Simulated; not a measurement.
# Lattice dynamics of GaSb (model cell, started as NiAs type)

Aim: the phonons of GaSb (model cell, started as NiAs type) at a cell relaxed beforehand at this level. After the zone centre comes a 2×2×1 q mesh on a 12×12×6 k mesh.

Program: an electronic-structure code. Level of theory: DFT r2SCAN, scalar-relativistic, plane waves, PAW; PAW set soft_1. Results are calculated unless marked as measured.

The structure was built from a prototype and need not be the compound's stable phase.

### Step 1. The structure

The structure is hexagonal, space group P6_3/mmc (No. 194). The conventional cell has a = 3.964 Å, b = 3.964 Å, c = 7.009 Å, α = 90.00°, β = 90.00°, γ = 120.00°. Nearest to Ga lie 6 Sb at 2.88 Å. Sb has 6 Ga at 2.88 Å nearest. Farther neighbours are not listed.

### Step 2. Zone-centre response

The cell comes from relaxations at this level that are not shown. The zone centre comes first: it holds the modes that light can see, as far as symmetry allows. No field response is asked, since the mesh shows no gap.

Contents of input.yaml:

```yaml
crystal:
  lattice:
    - [3.9636075947, -2.9062e-06, 0.0]
    - [-1.9818012805, 3.4325863207, 0.0]
    - [0.0, 0.0, 7.009069616]
  atoms:
    - { symbol: Ga, position: [0.0, 0.0, 0.0] }
    - { symbol: Ga, position: [0.0, 0.0, 0.5] }
    - { symbol: Sb, position: [0.3333333333, 0.6666666667, 0.25] }
    - { symbol: Sb, position: [0.6666666667, 0.3333333333, 0.75] }
kpoints:
  mp_grid: { grid: [12, 12, 6] }
hamiltonian:
  xc: r2scan
  pseudopotentials: { kind: paw, paw: { folder: soft_1 } }
scf:
  occupations: { method: methfessel_paxton, width: 0.2 }
output:
  eigenvalues: true
phonons:
  method: dfpt
```

Command:

```sh
> dft run input.yaml --threads 4 --pin off --max-ram 10240MiB --backend cpu --events-out ev --progress --plain --runs-dir out
```

Numbers of over 12 decimals in the logs are rounded to 6 here.

What it wrote:

```text
Engine: dft, aarch64-unknown-linux-gnu
Pseudopotentials: kind: paw
Pseudopotential: Ga, paw, valence charge 13, recommended cutoff 500 eV (meta_gga), soft_1/Ga.paw
Pseudopotential: Sb, paw, valence charge 15, recommended cutoff 500 eV (meta_gga), soft_1/Sb.paw
Functional definition: r2SCAN
  parameter k0 = 0.174
  parameter k1 = 0.065
  parameter a1 = 4.9479
  exchange = r2scan_x(k0 = k0, k1 = k1, a1 = a1)
  correlation = r2scan_c
Crystal: 4 atoms, lattice volume = 95.361 Å³
Basis set: ecut = 500 eV, 2419 PW (Γ), exchange–correlation on 150×150×270 points (125 copies of the dense FFT grid, shifted against one another)
Bands: 34, of which v1, the nominal top of the filled ones, is band 28 counted from 1 (27 counted from 0)
Symmetry: 24 space group operations
k-points: 242 of 864 (irreducible under 2 space group operations, time reversal used)
Non-local potential: Ga, projectors of the file, l = 0: 2, l = 1: 2, l = 2: 3, l = 3: 1
Non-local potential: Sb, projectors of the file, l = 0: 2, l = 1: 2, l = 2: 2, l = 3: 1
PAW form: soft (Blöchl's): semilocal exchange-correlation on the pseudo side does not see the compensation charge
PAW frozen core: Ga, regenerated for the run's functional (the file was generated under x = pbe(κ = 0.804, μ = 0.219515), c = pbe(β = 0.066725))
PAW frozen core: Sb, regenerated for the run's functional (the file was generated under x = pbe(κ = 0.804, μ = 0.219515), c = pbe(β = 0.066725))
PAW one-centre angular grid: Ga, 590 points (default); XC on 160 Gauss nodes
PAW one-centre angular grid: Sb, 590 points (default); XC on 160 Gauss nodes
Initial density: superposition of atomic densities (chi_scale 0.1, normalization cell, long waves kept (reshape's long-wave potential 0.00 eV rms))
Initial wavefunctions: pseudopotential atomic-orbital guess
Functional: x = r2scan, c = r2scan; τ floored in thin density (d = 2e-4 eV/Å³)
iter 1 solved again at ethr=9.70e-4 eV; its pass at ethr=3.10e-3 eV (dr2=5.43e-1 eV) is discarded
SCF iter   1: F=—  HF=-20578.540919 eV  |F-HF|=—  |Δ(HF+E_count)|=         —  Δρ=3.04e-2  dr2=5.47e-1  dr2_τ=2.98e-3  ethr=9.70e-4  ⟨swp⟩=1.0  Hψ=42960  notcnv=0
preconditioner: auto → Kerker (q_TF=auto, 2.497 Å⁻¹)  [metal: Δε(μ)=0.023 eV  Ē_g=14.558 eV  σ=0.200 eV  W_gap=0.10  n_scr=22 (ndim 8)  ℏωp=22.8 eV  f_vac=0.000  D(μ)=2.16/eV (n_scr^D=10)]
SCF iter   2: F=—  HF=-20578.580795 eV  |F-HF|=—  |Δ(HF+E_count)|=   3.99e-2  S|Δr|=    0.00e0  Δρ=1.74e-2  dr2=1.86e-1  dr2_τ=1.39e-3  ethr=9.70e-4  ⟨swp⟩=3.0  Hψ=13832  notcnv=0
SCF iter   3: F=—  HF=-20578.592760 eV  |F-HF|=—  |Δ(HF+E_count)|=   1.20e-2  S|Δr|=    0.00e0  Δρ=5.62e-3  dr2=2.88e-2  dr2_τ=2.60e-4  ethr=3.33e-4  ⟨swp⟩=2.0  Hψ=14014  notcnv=0
SCF iter   4: F=—  HF=-20578.577200 eV  |F-HF|=—  |Δ(HF+E_count)|=   1.56e-2  S|Δr|=    0.00e0  Δρ=1.89e-3  dr2=4.43e-3  dr2_τ=2.42e-5  ethr=5.14e-5  ⟨swp⟩=2.0  Hψ=12569  notcnv=0
SCF iter   5: F=—  HF=-20578.578817 eV  |F-HF|=—  |Δ(HF+E_count)|=   1.62e-3  S|Δr|=    0.00e0  Δρ=6.66e-4  dr2=8.27e-4  dr2_τ=5.11e-6  ethr=7.91e-6  ⟨swp⟩=2.0  Hψ=12600  notcnv=0
SCF iter   6: F=—  HF=-20578.578908 eV  |F-HF|=—  |Δ(HF+E_count)|=   9.07e-5  S|Δr|=    0.00e0  Δρ=2.47e-4  dr2=7.98e-5  dr2_τ=4.54e-7  ethr=1.48e-6  ⟨swp⟩=3.0  Hψ=12679  notcnv=0
SCF iter   7: F=—  HF=-20578.578940 eV  |F-HF|=—  |Δ(HF+E_count)|=   3.22e-5  S|Δr|=    0.00e0  Δρ=6.81e-5  dr2=5.90e-6  dr2_τ=4.00e-8  ethr=1.43e-7  ⟨swp⟩=2.0  Hψ=12581  notcnv=0
SCF iter   8: F=—  HF=-20578.578943 eV  |F-HF|=—  |Δ(HF+E_count)|=   3.08e-6  S|Δr|=    0.00e0  Δρ=1.22e-5  dr2=1.23e-7  dr2_τ=1.55e-9  ethr=1.05e-8  ⟨swp⟩=2.0  Hψ=14533  notcnv=0
SCF iter   9: F=—  HF=-20578.578942 eV  |F-HF|=—  |Δ(HF+E_count)|=   1.28e-6  S|Δr|=    0.00e0  Δρ=3.06e-6  dr2=1.11e-8  dr2_τ=4.56e-11  ethr=2.19e-10  ⟨swp⟩=2.0  Hψ=12683  notcnv=0
SCF iter  10: F=—  HF=-20578.578942 eV  |F-HF|=—  |Δ(HF+E_count)|=   7.68e-9  S|Δr|=    0.00e0  Δρ=6.89e-7  dr2=2.67e-10  dr2_τ=1.43e-11  ethr=1.98e-11  ⟨swp⟩=2.0  Hψ=11877  notcnv=0
SCF iter  11: F=—  HF=-20578.578942 eV  |F-HF|=—  |Δ(HF+E_count)|=  5.82e-11  S|Δr|=    0.00e0  Δρ=1.41e-7  dr2=2.43e-11  dr2_τ=1.37e-13  ethr=1.00e-12  ⟨swp⟩=2.8  Hψ=15866  notcnv=0
SCF iter  12: F=-20578.578942 eV  HF=-20578.578942 eV  |F-HF|=3.64e-12  |Δ(HF+E_count)|=  2.18e-11  S|Δr|=    0.00e0  Δρ=6.34e-8  dr2=5.40e-12  dr2_τ=2.00e-14  ethr=1.00e-12  ⟨swp⟩=6.2  Hψ=35921  notcnv=0
SCF 1 converged in 12 iterations: F = -20578.578942 eV  dr2 = 5.40e-12
  greatest PAW one-centre occupation: 0.995 electrons in one spin orbital (limit 2), on the Sb atom at site 3 (counted from 0), in its partial waves of l = 2
DFPT response loops at Γ: preconditioner auto → Kerker (q_TF=auto, 2.497 Å⁻¹) (partly filled bands, converged f_vac=0.000); β = 1.00, the filter's whole step (`scf.mixing.beta` (0.50) is not read by the response loops under this deck's `scf.mixing.preconditioner`; to damp them name `kerker` or `kerker_dos`, under which they read `scf.mixing.beta`, and type it under 1.00, their step now; both keys bind the ground state too); Broyden in place of MSR1
SCF converged after 12 iterations
Stability not checked: this state was not tested for a lower state beside it, because cold or Methfessel-Paxton smearing, or corrected tetrahedra, fill the levels in a way that the test cannot read (fill_not_monotonic; see scf.lower_state_search)
Free energy (F): -20578.578942 eV
Harris-Foulkes:  -20578.578942 eV  (|F-HF|=3.64e-12)
Internal energy: -20578.577524 eV  (E = F + TS)
E sigma→0 (E₀):  -20578.578587 eV
Entropy (-TS):   -0.001417 eV (-0.354 meV/atom)
Fermi energy:    9.980544 eV
Step filling:    the computed levels leave a gap of 0.0261 eV = 0.1 smearing widths at the electron count; against every level under it full and every level over it empty, smearing changes F+E_penalty+E_count by +0.018 meV and its σ→0 estimate by +0.372 meV
--- Per-component energies (eV) ---
  E_band       = -419.072372
  E_kinetic    = 545.178998
  E_local      = -5725.146157  (includes V_loc(G=0)·N_el)
  E_nonlocal   = 592.277090
  E_hartree    = 3011.839493
  E_xc         = -295.735968
  E_vxc        = -305.348087  (∫ρ·V_xc dr)
  E_paw        = -13138.383085  (= ΣΔE_a)
  E_vpaw       = -1567.245316  (= ΣTr[D̂ρ^β])
  E_aug_tail   = 0.000156  (compensation charges beyond the density's cutoff)
  E_vtau       = 17.532000  (kinetic-family band-sum trace: ∫τ·v_τ [+ j·A + Jᵃ·Aᵃ] dr)
  E_ewald      = -5568.314035
  E_core_change = -0.294017  (= ΣΔE_core)
  E_smearing   = -0.001417  (= −TS)
  E_closure    = -0.000000  (closes the sum)
  Σ components = -20578.578942   (vs F -20578.578942, Δ=0.00e0)
--- Band table (eV; the first three rows and the last of 242) ---
  k-point 0: bands = [... 24 lower, 9.8160, 10.2491, 10.2491, 10.9224, 10.9224, 13.5255, 14.0742, 14.0742, ... 2 higher]
  k-point 1: bands = [... 24 lower, 10.2964, 10.2964, 10.8849, 10.8849, 10.9307, 13.3808, 14.0326, 14.0326, ... 2 higher]
  k-point 2: bands = [... 24 lower, 10.4263, 10.4263, 10.7723, 10.7723, 11.8491, 13.0078, 14.0091, 14.0091, ... 2 higher]
  k-point 241: bands = [... 24 lower, 6.2593, 6.2593, 8.4479, 8.4479, 10.9924, 10.9924, 12.8545, 12.8545, ... 2 higher]
--- Phonons (Γ-DFPT): 4 representative perturbations + reference, on 242 of 864 k-points (Σ response iterations 31) ---
  k mesh reduced under 2 symmetry operations, with k and −k counted as one. Each operation leaves every solved perturbation unchanged. A smaller set is not considered because the functional reads the kinetic-energy density
  ASR residual: 1.189e-4 → 0.000e0 eV/Å²; symmetrization residual: 1.718e-4 eV/Å²
  ASR residual per site (eV/Å²): 1.19e-4 1.19e-4 3.32e-5 3.32e-5
  Γ frequencies (cm⁻¹): 0.00 0.00 0.00 76.45 76.45 88.87 88.87 98.59 105.46 117.77 117.77 126.56
  non-analytic LO–TO correction: not included (Born effective charges unavailable; polar crystals: no LO–TO splitting at Γ)
```

The job ended after 6.8 min (4 threads of Arm Neoverse V2, shared host; peak memory 4.1 GiB; 27 min of CPU time).

In the SCF lines HF is the Harris–Foulkes energy and dr2 the Hartree energy of the density residual, in eV; the loop may stop once dr2 is under the threshold and the program's other checks hold. Hψ counts applications of the Hamiltonian.

This step gave:

* volume per atom: 23.84 Å³
* gap on the k-mesh: 0 eV
* sum-rule residual before enforcement: 1.19e-4 eV/Å²
* point group: 6/mmm
* highest optical mode at the zone centre (no LO-TO term): 126.6 cm⁻¹
* lowest optical zone-centre mode: 76.45 cm⁻¹

Patterns of degenerate modes are one choice out of their space. The modes at Γ (shares of kinetic energy by element, %):

```
mode  frequency (cm⁻¹)  symmetry  Ga %  Sb %
   1               0.0  acoustic    36    64
   2               0.0  acoustic    36    64
   3               0.0  acoustic    36    64
   4              76.5       E2g     0   100
   5              76.5       E2g     0   100
   6              88.9       E2u   100     0
   7              88.9       E2u   100     0
   8              98.6       A2u    64    36
   9             105.5       B1g     0   100
  10             117.8       E1u    64    36
  11             117.8       E1u    64    36
  12             126.6       B2u   100     0
```

Displacements in mode 4 (76.5 cm⁻¹), the largest set to 1:
```
Ga1  0.00  0.00  0.00
Ga2  0.00  0.00  0.00
Sb3 -0.70  1.00  0.00
Sb4  0.70 -1.00  0.00
```

Displacements in mode 11 (117.8 cm⁻¹), the largest set to 1:
```
Ga1  0.00  1.00  0.00
Ga2  0.00  1.00  0.00
Sb3  0.00 -0.57  0.00
Sb4  0.00 -0.57  0.00
```

Before it was imposed, the acoustic sum rule was missed by 1.2e-4 eV/Å². Small misses are needed for a sound result but don't prove that mesh and cutoff are converged. The lowest optical mode is real, 76.5 cm⁻¹.

### Step 3. Response at finite wavevector

The mesh has a single point along some directions, so zone-edge points there are not solved. Linear response on a 2×2×1 q mesh gives force constants as far as a supercell of that size would.

input.yaml, as its differences from that of step 2:

```diff
@@ -21 +21,9 @@
   method: dfpt
+  qmesh: [2, 2, 1]
+  temperatures: { t_max: 1000, t_step: 50 }
+  qpath:
+    path:
+      - [[0.0, 0.0, 0.0], [0.5, 0.0, 0.0], [0.33333333, 0.33333333, 0.0], [0.0, 0.0, 0.0], [0.0, 0.0, 0.5], [0.5, 0.0, 0.5], [0.33333333, 0.33333333, 0.5], [0.0, 0.0, 0.5]]
+      - [[0.5, 0.0, 0.5], [0.5, 0.0, 0.0]]
+      - [[0.33333333, 0.33333333, 0.5], [0.33333333, 0.33333333, 0.0]]
+    npoints: 10
```

What it wrote:

```text
[...]
Crystal: 4 atoms, lattice volume = 95.361 Å³
Basis set: ecut = 500 eV, 2419 PW (Γ), exchange–correlation on 150×150×270 points (125 copies of the dense FFT grid, shifted against one another)
Bands: 34, of which v1, the nominal top of the filled ones, is band 28 counted from 1 (27 counted from 0)
[... 1 set-up line as in the run before ...]
k-points: 242 of 864 (irreducible under 2 space group operations, time reversal used)
[...]
SCF iter  12: F=-20578.578942 eV  HF=-20578.578942 eV  |F-HF|=3.64e-12  |Δ(HF+E_count)|=  2.18e-11  S|Δr|=    0.00e0  Δρ=6.34e-8  dr2=5.40e-12  dr2_τ=2.00e-14  ethr=1.00e-12  ⟨swp⟩=6.2  Hψ=35921  notcnv=0
SCF 1 converged in 12 iterations: F = -20578.578942 eV  dr2 = 5.40e-12
[...]
phonons: the bands overlap, so this run is a metal and interpolates without the dipole-dipole term. If the crystal is really an insulator or semiconductor, its LO-TO splitting is missing
[...]
NSCF: frozen V_eff on 76 k-points
WARN: eigensolver did not converge in 3 slots of this pass, the one above among them; of largest residual over every band (k=1): 1 band(s) unlocked (lowest unlocked band 33, counted from 0; max residual 2.41e-5 eV among the unlocked bands, 2.41e-5 eV over every band); of lowest unlocked band (k=1): band 33
[...]
SCF converged after 12 iterations
[...]
Free energy (F): -20578.578942 eV
[...]
Internal energy: -20578.577524 eV  (E = F + TS)
E sigma→0 (E₀):  -20578.578587 eV
Entropy (-TS):   -0.001417 eV (-0.354 meV/atom)
Fermi energy:    9.980544 eV
[...]
--- Band table (eV; the first three rows and the last of 242) ---
  k-point 0: bands = [... 24 lower, 9.8160, 10.2491, 10.2491, 10.9224, 10.9224, 13.5255, 14.0742, 14.0742, ... 2 higher]
  k-point 1: bands = [... 24 lower, 10.2964, 10.2964, 10.8849, 10.8849, 10.9307, 13.3808, 14.0326, 14.0326, ... 2 higher]
  k-point 2: bands = [... 24 lower, 10.4263, 10.4263, 10.7723, 10.7723, 11.8491, 13.0078, 14.0091, 14.0091, ... 2 higher]
  k-point 241: bands = [... 24 lower, 6.2593, 6.2593, 8.4479, 8.4479, 10.9924, 10.9924, 12.8545, 12.8545, ... 2 higher]
[...]
ASR residual: 1.189e-4 → 0.000e0 eV/Å²; symmetrization residual: 1.718e-4 eV/Å²
  ASR residual per site (eV/Å²): 1.19e-4 1.19e-4 3.32e-5 3.32e-5
[...]
--- Phonons (arbitrary-q DFPT): 2 irreducible q on the 2×2×1 mesh ---
  q = [0.0000, 0.0000, 0.0000] (star 1, of the zone-centre solve; hermiticity 5.36e-5, symmetrization 5.23e-5): -0.00 0.00 0.00 76.45 76.45 88.87 88.87 98.59 105.46 117.77 117.77 126.56
  q = [0.0000, -0.5000, 0.0000] (star 3, 6 solved perturbations in 1878 linear systems a pass and spin channel, the states on 436 of 864 k-point pairs; hermiticity 3.39e-5, symmetrization 3.31e-8): 31.62 41.06 58.89 77.02 83.49 90.87 107.33 112.61 128.12 134.11 138.83 148.90
  sum rule: each row above includes the acoustic sum rule's correction from the zone centre's row sums; it moved no ω² by more than (0.68 cm⁻¹)²
  mesh force constants: q→R imaginary residual 2.00e-17; ASR residual 1.189e-4 → 0.000e0 eV/Å²; symmetrization residual 7.550e-15 eV/Å²
  interpolated dispersion: 93 rows × 12 modes
  density of states and harmonic sums: on the 18×18×9 q-mesh, interpolated from the force constants of a 2×2×1 supercell (no non-analytic term)
  largest difference from the sums on the solved wave vectors: F 1.75e-1 eV, S 2.40e-4 and C_V 6.45e-5 eV/K
  zero-point energy: 0.069424 eV/cell   skipped modes (ω ≤ 0): 3   left out of the sums: 8.57e-5 of the cell's modes: C_V's classical limit lies that fraction below 3 k_B per atom; for a crystal, a wire or a layer, F and S can be off by more, and a phonons.interpolated_qmesh denser along its periods is the remedy for the sampling
```

Elapsed: 20 min, on 4 threads; peak memory 5.2 GiB; 80 min of CPU time.

This step gave:

```
lowest mode on the q mesh (acoustic modes at Γ apart)         : 31.62 cm⁻¹
highest frequency at a solved wavevector (no LO-TO term at Γ) : 148.9 cm⁻¹
```

Frequencies (cm⁻¹) solved at each irreducible wavevector; negative means imaginary. Frequencies by wavevector, by row:

```
q in reciprocal lattice units  star  mode 1  mode 2  mode 3  mode 4  mode 10  mode 11  mode 12
                        0 0 0     1       0       0       0    76.5    117.8    117.8    126.6
                     0 -0.5 0     3    31.6    41.1    58.9      77    134.1    138.8    148.9
```

Symmetry leaves 2 wavevectors to solve. The lowest mode among them, the acoustic zeros apart, lies at q = (0, -0.5, 0) and is real, 31.6 cm⁻¹.

### Step 4. Another isotope, element Ga, natural mass 69.723 amu

An isotope changes the mass and not the force constants, so no new electronic calculation is needed; the shifts show which modes move this element.

The same force constants with the mass of Ga changed from 69.723 to 70.925 u (phonopy, no LO-TO term). Both lists are sorted by frequency; levels can cross, so a row need not hold one and the same mode. Modes under 3 cm⁻¹ are left out. Isotope shifts, by row:

```
       q  rank  natural mass (cm⁻¹)  changed mass (cm⁻¹)
   0 0 0     4                76.45                76.45
   0 0 0     5                76.45                76.45
   0 0 0     6                88.87                88.11
   0 0 0     7                88.87                88.11
   0 0 0     8                98.59                98.05
   0 0 0     9                105.5                105.5
   0 0 0    10                117.8                117.1
   0 0 0    11                117.8                117.1
   0 0 0    12                126.6                125.5
0 -0.5 0     1                31.62                31.49
0 -0.5 0     2                41.06                40.86
0 -0.5 0     3                58.89                58.65
0 -0.5 0     4                77.02                77.02
0 -0.5 0     5                83.49                83.49
0 -0.5 0     6                90.87                90.15
0 -0.5 0     7                107.3                106.4
0 -0.5 0     8                112.6                112.6
0 -0.5 0     9                128.1                127.6
0 -0.5 0    10                134.1                  133
0 -0.5 0    11                138.8                138.3
0 -0.5 0    12                148.9                148.2
```

A mode of this element alone would shift by -0.85 %. The highest zone-centre frequency without the field goes from 126.6 to 125.5 cm⁻¹ (-0.9 %). The product of the frequency ratios over all optical modes at Γ is 0.959; the product rule, (m/m′)^(3k/2) (M′/M)^(3/2) with k = 2 such atoms and M the mass of the cell, gives 0.959.

### Step 5. Another isotope, element Sb, natural mass 121.76 amu

The same for Sb, from 121.76 to 122.90 u.

A mode of this element alone would shift by -0.47 %. The highest zone-centre frequency without the field goes from 126.6 to 126.6 cm⁻¹ (+0.0 %). The product of the frequency ratios over all optical modes at Γ is 0.981; the product rule, (m/m′)^(3k/2) (M′/M)^(3/2) with k = 2 such atoms and M the mass of the cell, gives 0.981.

### Step 6. What came out

- space group (within 0.01 Å): P6_3/mmc
- volume per atom: 23.8 Å³
- electronic character: no gap on this mesh
- highest optical mode at the zone centre (no LO-TO term): 127 cm⁻¹
- lowest optical zone-centre mode: 76.5 cm⁻¹
- lowest mode on the q mesh (acoustic modes at Γ apart): 31.6 cm⁻¹
- imaginary modes on the 2×2×1 q mesh: none

What this shows: The structure is a minimum as far as tested: no mode is imaginary at the 2 irreducible wavevectors of the 2×2×1 mesh, and the softest away from the acoustic zeros lies at 32 cm⁻¹. The optical modes at Γ span 76 to 127 cm⁻¹. The highest mode in this list at Γ, 126.6 cm⁻¹, is mostly motion of Ga (100 % of the kinetic energy). The q mesh is too sparse to interpolate, so only the solved wavevectors are given. With no gap, or one that is small against the smearing, the frequencies hang on the k mesh and the smearing, most of all near Kohn anomalies. Spin-orbit coupling is left out, which can matter for the heavy elements here. A phonon run warned that its eigensolver left some bands unconverged in a pass. The starting cell was built on a prototype and not taken from a measurement, so the phase need not exist. These are harmonic frequencies at zero temperature: anharmonic shifts, linewidths and thermal expansion are left out.

[Logs are printed without paths, hosts, clocks, repeated set-up lines and the standing remarks that a program may print on its own settings, such as how far it seeks lower states.]

[Hosts, paths, dates, database ids (printed as entryN), source tags and the programs' standing remarks are cut or masked in the printed files.]
